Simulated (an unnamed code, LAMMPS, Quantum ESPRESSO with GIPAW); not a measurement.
# Ge10Na4O22: from melt to NMR spectrum, part 2 of 3

LAMMPS, the unnamed code and Quantum ESPRESSO with GIPAW; PBE.

So far: A classical quench; DFT relaxation.

## (3) Electric field gradients

Nuclei with spin above ½ feel the field gradient, which sets the width and offset of their lines. It is a ground-state property, so one SCF run gives it.

This step: DFT, PBE, plane waves, PAW, scalar-relativistic, field gradients; PAW set soft_1, on the relaxed atoms.

input.yaml reads:

```yaml
crystal:
  lattice:
    - [8.33329358, -0.26886518, 0.35428359]
    - [-0.26886518, 7.89525957, -0.15051093]
    - [0.35428359, -0.15051093, 7.93834789]
  atoms:
    - { symbol: Ge, position: [0.38158798, 0.94466357, 0.22519251] }
    - { symbol: Ge, position: [0.00544194, 0.53868681, 0.75067143] }
[... 28 atom lines left out ...]
    - { symbol: O, position: [0.48621385, 0.7907776, 0.70691165] }
    - { symbol: O, position: [0.4801328, 0.47376992, 0.83689747] }
    - { symbol: O, position: [0.64537092, 0.09184253, 0.62770664] }
    - { symbol: O, position: [0.35072707, 0.14723981, 0.80339414] }
    - { symbol: O, position: [0.40144578, 0.36011341, 0.15367045] }
    - { symbol: O, position: [0.4082378, 0.7228329, 0.19174331] }
  symmetry: { detect: false }
kpoints:
  mp_grid: { grid: [2, 2, 2] }
scf:
  occupations: { method: fixed }
hamiltonian:
  xc: pbe
  pseudopotentials: { kind: paw, frozen_core: stored, paw: { folder: soft_1 } }
output:
  forces: true
  stress: true
  efg: { quadrupole_moments_barn: { Ge: -0.196, Na: 0.104, O: -0.02558 } }
  write_density: true
  write_potential: true
  elf: true
  volumetric_format: npy
```

Run with:

```bash
> dft run input.yaml --threads 4 --pin off --max-ram 14336MiB --backend cpu --events-out ev --progress --plain --runs-dir out
```

The log of the run:

```text
[... set-up, SCF cycles and energies left out ...]
--- PAW observables at the nuclei: V_zz in 10²¹ V/m², potentials from the cell's mean, atoms counted from 1 ---
  atom   1  Ge V_zz =    +4.165979   η = 0.5543   by run symmetry: not_imposed   C_q = -19.7437 MHz
            electrostatic potential = -4317.246849 V   contact ρ = none
  atom   2  Ge V_zz =    +1.388540   η = 0.6011   by run symmetry: not_imposed   C_q = -6.5807 MHz
            electrostatic potential = -4316.822284 V   contact ρ = none
  atom   3  Ge V_zz =   -10.221497   η = 0.1601   by run symmetry: not_imposed   C_q = +48.4423 MHz
            electrostatic potential = -4317.450433 V   contact ρ = none
  atom   4  Ge V_zz =   -10.362375   η = 0.4361   by run symmetry: not_imposed   C_q = +49.1100 MHz
            electrostatic potential = -4317.844337 V   contact ρ = none
  atom   5  Ge V_zz =    +1.135279   η = 0.4440   by run symmetry: not_imposed   C_q = -5.3804 MHz
            electrostatic potential = -4316.719777 V   contact ρ = none
  atom   6  Ge V_zz =    -3.864976   η = 0.6313   by run symmetry: not_imposed   C_q = +18.3171 MHz
            electrostatic potential = -4317.142696 V   contact ρ = none
  atom   7  Ge V_zz =    +5.729739   η = 0.9506   by run symmetry: not_imposed   C_q = -27.1547 MHz
            electrostatic potential = -4316.933123 V   contact ρ = none
  atom   8  Ge V_zz =    +5.398024   η = 0.7648   by run symmetry: not_imposed   C_q = -25.5826 MHz
            electrostatic potential = -4317.177647 V   contact ρ = none
  atom   9  Ge V_zz =    -3.451357   η = 0.5245   by run symmetry: not_imposed   C_q = +16.3569 MHz
            electrostatic potential = -4316.904581 V   contact ρ = none
  atom  10  Ge V_zz =    -4.714712   η = 0.5247   by run symmetry: not_imposed   C_q = +22.3442 MHz
            electrostatic potential = -4316.917817 V   contact ρ = none
  atom  11  Na V_zz =    -0.954408   η = 0.5460   by run symmetry: not_imposed   C_q = -2.4001 MHz
            electrostatic potential = -978.570431 V   contact ρ = none
  atom  12  Na V_zz =    -1.792988   η = 0.5634   by run symmetry: not_imposed   C_q = -4.5088 MHz
            electrostatic potential = -978.905227 V   contact ρ = none
  atom  13  Na V_zz =    -1.595670   η = 0.7795   by run symmetry: not_imposed   C_q = -4.0126 MHz
            electrostatic potential = -977.497548 V   contact ρ = none
  atom  14  Na V_zz =    -1.305107   η = 0.6796   by run symmetry: not_imposed   C_q = -3.2820 MHz
            electrostatic potential = -978.299873 V   contact ρ = none
  atom  15  O  V_zz =   +11.823744   η = 0.8506   by run symmetry: not_imposed   C_q = -7.3132 MHz
            electrostatic potential = -619.173542 V   contact ρ = none
  atom  16  O  V_zz =   +11.862711   η = 0.6974   by run symmetry: not_imposed   C_q = -7.3373 MHz
            electrostatic potential = -619.368942 V   contact ρ = none
  atom  17  O  V_zz =   +13.272634   η = 0.3257   by run symmetry: not_imposed   C_q = -8.2094 MHz
            electrostatic potential = -619.794630 V   contact ρ = none
  atom  18  O  V_zz =   +11.973561   η = 0.0646   by run symmetry: not_imposed   C_q = -7.4059 MHz
            electrostatic potential = -621.410247 V   contact ρ = none
  atom  19  O  V_zz =   +11.345099   η = 0.6893   by run symmetry: not_imposed   C_q = -7.0172 MHz
            electrostatic potential = -619.730011 V   contact ρ = none
  atom  20  O  V_zz =   +11.438074   η = 0.6927   by run symmetry: not_imposed   C_q = -7.0747 MHz
            electrostatic potential = -619.504293 V   contact ρ = none
  atom  21  O  V_zz =   +12.080763   η = 0.6423   by run symmetry: not_imposed   C_q = -7.4722 MHz
            electrostatic potential = -620.301246 V   contact ρ = none
  atom  22  O  V_zz =   +13.477711   η = 0.5708   by run symmetry: not_imposed   C_q = -8.3363 MHz
            electrostatic potential = -619.185544 V   contact ρ = none
  atom  23  O  V_zz =   +14.277408   η = 0.4863   by run symmetry: not_imposed   C_q = -8.8309 MHz
            electrostatic potential = -619.302072 V   contact ρ = none
  atom  24  O  V_zz =   +11.848433   η = 0.8226   by run symmetry: not_imposed   C_q = -7.3285 MHz
            electrostatic potential = -619.395628 V   contact ρ = none
  atom  25  O  V_zz =   +14.604846   η = 0.3376   by run symmetry: not_imposed   C_q = -9.0334 MHz
[...]
atom  26  O  V_zz =   +13.748892   η = 0.3730   by run symmetry: not_imposed   C_q = -8.5040 MHz
[...]
atom  27  O  V_zz =   +10.620806   η = 0.9931   by run symmetry: not_imposed   C_q = -6.5692 MHz
[...]
atom  28  O  V_zz =   +12.025739   η = 0.2032   by run symmetry: not_imposed   C_q = -7.4382 MHz
[...]
atom  29  O  V_zz =   +13.009605   η = 0.5219   by run symmetry: not_imposed   C_q = -8.0467 MHz
            electrostatic potential = -619.464334 V   contact ρ = none
  atom  30  O  V_zz =   -12.309919   η = 0.7577   by run symmetry: not_imposed   C_q = +7.6140 MHz
            electrostatic potential = -619.813780 V   contact ρ = none
  atom  31  O  V_zz =   +13.628764   η = 0.5317   by run symmetry: not_imposed   C_q = -8.4297 MHz
            electrostatic potential = -619.578742 V   contact ρ = none
  atom  32  O  V_zz =   +14.471368   η = 0.2327   by run symmetry: not_imposed   C_q = -8.9509 MHz
            electrostatic potential = -620.236698 V   contact ρ = none
  atom  33  O  V_zz =   +14.179133   η = 0.2113   by run symmetry: not_imposed   C_q = -8.7701 MHz
            electrostatic potential = -620.105277 V   contact ρ = none
  atom  34  O  V_zz =   +13.537185   η = 0.7640   by run symmetry: not_imposed   C_q = -8.3730 MHz
            electrostatic potential = -619.810388 V   contact ρ = none
  atom  35  O  V_zz =   +12.740523   η = 0.9016   by run symmetry: not_imposed   C_q = -7.8803 MHz
            electrostatic potential = -619.363276 V   contact ρ = none
  atom  36  O  V_zz =   +14.808249   η = 0.2181   by run symmetry: not_imposed   C_q = -9.1592 MHz
            electrostatic potential = -619.379705 V   contact ρ = none
--- Band table (eV; the first three rows and the last of 8) ---
[...]
```

It took 24 s on 4 threads of Arm Neoverse V2, shared host; peak memory 2.2 GiB; 92 s of CPU time.

The largest coupling is 49.1 MHz, on Ge4 (Ge[4]).

Valence density in the ab plane at fractional z = 0.936, with atoms of Ge and Na and O within 0.2 Å of it. It is the smooth field of the valence electrons, not physical close to the nuclei.

Ten steps, logarithmic in the rise over the least value, from '_' (0 e/Å³) to '@' (29 e/Å³), each cell a mean:
```
______________________________________________
______________________________....____________
____________________________--**++::__________
__________________________..**%%%%--__________
__________________________..**%%##--__________
____________________________::==--..__________
______________________________________________
______________________________________________
::....______________________________________..
====::____________........________________..--
**++--..__________..::::..______________..--++
**++--..__________..::::..______________..--++
==--..____________....::........::..______::--
....______________..--==::..::==++==::______..
________________..--##%%**--==**##++::________
________________..==%%@@##--==++**++::________
..::::________....--**##==::::--==--..________
::--::..______......::::............__________
..::..________............____________________
____________________......____________________
______________________....____________________
```
Columns run along a (8.3 Å), rows up along b (7.9 Å). Atoms in or near the plane, at fractional coordinates: Ge at (0.48, 0.26), Na at (0.67, 0.81), O at (0.01, 0.47), O at (0.70, 0.28).

ELF in the ab plane at fractional z = 0.936, with atoms of Ge and Na and O within 0.2 Å of it. It is the smooth field of the valence electrons, not physical close to the nuclei.

Ten even steps from '_' (0.00) to '@' (0.85), each cell a mean:
```
__________________..--++++--__________________
____________________......____::::____......__
__________________________..++****--__________
__________________________--**==++++__________
__________________________--**++**++__________
__________________________..==**++::__________
______________________________..______________
::--::..____________......__________________..
####**--________..--++**++::____________..--++
@@@@%%++..____..--**%%%%##==____________--**%%
**%%@@**::____..==##%%%%##--__________..==%%%%
##@@@@**..____..--++##**==..__..--::____==%%@@
@@@@%%++..______..--====::..--##%%%%--__::##@@
%%##==..________..::::::::--##@@@@@@##..__--##
....__________..::::....::==%%##**@@%%--____..
__....______..::::::..::..==%%####@@##::______
::====..__..--====--::..::--##@@@@@@++..______
::++++::__..==++==--::::::..::++##++::________
..----..__..==++--::::----..__..::..______..__
__________..::::..__::==++--..________________
____________________--****++::________________
```
Columns run along a (8.3 Å), rows up along b (7.9 Å). Atoms in or near the plane, at fractional coordinates: Ge at (0.48, 0.26), Na at (0.67, 0.81), O at (0.01, 0.47), O at (0.70, 0.28).

## (4) Ground state in pw.x

The magnetic response is built on the occupied wave functions of its own program, converged tightly since errors pass straight into the currents. One k-point at (¼, ¼, ¼) stands for the zone, which converges faster than Γ at the same cost.

A patched development version of Quantum ESPRESSO. The PAW files were made with ld1.x from the pslibrary 1.0.0 recipes, with GIPAW reconstruction switched on.

scf.in reads:

```
&control
  calculation = 'scf'
  prefix = 'x'
  outdir = './tmp/'
  pseudo_dir = './'
/
&system
  ibrav = 0
  nat = 36
  ntyp = 3
  ecutwfc = 70
  ecutrho = 420
  nbnd = 154
  nosym = .true.
/
&electrons
  conv_thr = 1.0d-09
  mixing_beta = 0.7
  electron_maxstep = 100
/
ATOMIC_SPECIES
  Ge 72.630 Ge.pbe-dn-kjpaw_psl.1.0.0-gipaw.UPF
  Na 22.990 Na.pbe-spn-kjpaw_psl.1.0.0-gipaw.UPF
  O 15.999 O.pbe-n-kjpaw_psl.1.0.0-gipaw.UPF
CELL_PARAMETERS angstrom
  8.33329358 -0.26886518 0.35428359
  -0.26886518 7.89525957 -0.15051093
  0.35428359 -0.15051093 7.93834789
ATOMIC_POSITIONS crystal
  Ge 0.38158798 0.94466357 0.22519251
  Ge 0.00544194 0.53868681 0.75067143
  Ge 0.90046812 0.48853561 0.16516152
  Ge 0.98932149 0.86488471 0.24827547
  Ge 0.50422392 0.54254557 0.24674259
  Ge 0.01346472 0.91922328 0.64282151
  Ge 0.40991315 0.57606472 0.67046495
  Ge 0.78477540 0.21610522 0.73490675
  Ge 0.42579212 -0.00489625 0.64034910
  Ge 0.47971232 0.25912001 0.95189275
  Na 0.05723990 0.16025957 0.01830476
  Na 0.72136909 0.10909589 0.31313344
  Na 0.15276365 0.33599612 0.39401016
  Na 0.67209171 0.80573257 0.94470649
  O 0.92230977 0.73949953 0.75428934
  O 0.95653771 0.09957070 0.76850979
  O 0.45571166 0.03414386 0.41326457
  O 0.86346261 0.92990207 0.11082422
  O 0.91928052 0.94166700 0.45606910
  O 0.17926067 0.98894442 0.20614421
  O 0.50264286 0.04583354 0.06261788
  O 0.19867450 0.52294810 0.63922115
  O 0.70708326 0.57835425 0.16047886
  O 0.88037212 0.39750609 0.62985213
  O 0.48873058 0.49762599 0.46489597
  O 0.21837603 0.89826036 0.60639595
  O 1.02458489 0.64770309 0.26895244
  O 0.92671525 0.30047183 0.25272327
  O 0.00952791 0.46774449 0.95672442
  O 0.69819797 0.27986910 0.93589362
  O 0.48621385 0.79077760 0.70691165
  O 0.48013280 0.47376992 0.83689747
  O 0.64537092 0.09184253 0.62770664
  O 0.35072707 0.14723981 0.80339414
  O 0.40144578 0.36011341 0.15367045
  O 0.40823780 0.72283290 0.19174331
K_POINTS crystal
  1
  0.25 0.25 0.25 1
```

Run with:

```bash
> mpirun -np 4 pw.x -in scf.in > scf.out
```

The log of the run:

```text
scalapack distributed-memory algorithm (size of sub-group:  2*  2 procs)

     bravais-lattice index     =            0
     lattice parameter (alat)  =      15.7701  a.u.
     unit-cell volume          =    3512.9594 (a.u.)^3
     number of atoms/cell      =           36
     number of atomic types    =            3
     number of electrons       =       308.00
     number of Kohn-Sham states=          154
     kinetic-energy cutoff     =      70.0000  Ry
     charge density cutoff     =     420.0000  Ry
     scf convergence threshold =      1.0E-09
     mixing beta               =       0.7000
     number of iterations used =            8  plain     mixing
     Exchange-correlation= SLA-PW-PBX-PBC
                           (   1   4   3   4   0   0   0)
[...]
Ge               14.00    72.63000     Ge( 1.00)
     Na                9.00    22.99000     Na( 1.00)
     O                 6.00    15.99900     O ( 1.00)

     No symmetry found
[...]
number of k points=     1
[...]
Dense  grid:   510577 G-vectors     FFT dimensions: ( 108, 100, 100)

     Smooth grid:   277919 G-vectors     FFT dimensions: (  90,  80,  80)

     Check: negative core charge=   -0.000001

     Initial potential from superposition of free atoms

     starting charge     307.9672, renormalised to     308.0000
     Starting wfcs are  198 randomized atomic wfcs

     Self-consistent Calculation

     iteration #  1     ecut=    70.00 Ry     beta= 0.70
     Davidson diagonalization with overlap
     ethr =  1.00E-02,  avg # of iterations =  2.0

     total energy              =   -4504.35098763 Ry
     estimated scf accuracy    <      10.37001626 Ry

     iteration #  2     ecut=    70.00 Ry     beta= 0.70
     Davidson diagonalization with overlap
     ethr =  3.37E-03,  avg # of iterations =  6.0

     total energy              =   -4508.71234663 Ry
     estimated scf accuracy    <       9.43079277 Ry

     iteration #  3     ecut=    70.00 Ry     beta= 0.70
     Davidson diagonalization with overlap
     ethr =  3.06E-03,  avg # of iterations =  2.0

     total energy              =   -4508.22334628 Ry
     estimated scf accuracy    <       2.11768145 Ry

     iteration #  4     ecut=    70.00 Ry     beta= 0.70
     Davidson diagonalization with overlap
     ethr =  6.88E-04,  avg # of iterations =  5.0

     total energy              =   -4510.05036477 Ry
     estimated scf accuracy    <       1.70448172 Ry

     iteration #  5     ecut=    70.00 Ry     beta= 0.70
     Davidson diagonalization with overlap
     ethr =  5.53E-04,  avg # of iterations =  4.0

     total energy              =   -4509.79683509 Ry
     estimated scf accuracy    <       0.62245494 Ry

     iteration #  6     ecut=    70.00 Ry     beta= 0.70
     Davidson diagonalization with overlap
     ethr =  2.02E-04,  avg # of iterations =  6.0

     total energy              =   -4510.13314158 Ry
     estimated scf accuracy    <       0.13999568 Ry

[...]
total energy              =   -4510.14304419 Ry
[...]
iteration # 40     ecut=    70.00 Ry     beta= 0.70
     Davidson diagonalization with overlap
     ethr =  3.50E-13,  avg # of iterations =  7.0

     total energy              =   -4510.14304419 Ry
     estimated scf accuracy    <          2.1E-09 Ry

     iteration # 41     ecut=    70.00 Ry     beta= 0.70
     Davidson diagonalization with overlap
     ethr =  3.50E-13,  avg # of iterations =  2.0

     total energy              =   -4510.14304419 Ry
     estimated scf accuracy    <          1.7E-09 Ry

     iteration # 42     ecut=    70.00 Ry     beta= 0.70
     Davidson diagonalization with overlap
     ethr =  3.50E-13,  avg # of iterations =  5.0

     End of self-consistent calculation
     [one-electron energies left out]

!    total energy              =   -4510.14304419 Ry
     total all-electron energy =    -46591.814925 Ry
     estimated scf accuracy    <          6.4E-10 Ry

     The total energy is the sum of the following terms:
     one-electron contribution =   -2356.35333907 Ry
     hartree contribution      =    1368.00265030 Ry
     xc contribution           =    -617.10020439 Ry
     ewald contribution        =   -1465.31518724 Ry
     one-center paw contrib.   =   -1439.37696379 Ry

     convergence has been achieved in  42 iterations
[...]
JOB DONE.
```

(Continued in part 3 of 3.)

[Banner, clock, file and message-heading lines were taken out of the pw.x and gipaw.x logs.]

[Logs are printed without paths, hosts, clocks, repeated set-up lines and the standing remarks that a program may print on its own settings, such as how far it seeks lower states.]

[Hosts, paths, dates, database ids (printed as entryN), source tags and the programs' standing remarks are cut or masked in the printed files.]

[Where a shifted k mesh is named, it is that of the shielding runs; field gradients and relaxations by the unnamed code can have run on the unshifted mesh.]

[This study's Quantum ESPRESSO runs used a patched development version (8.0dev).]
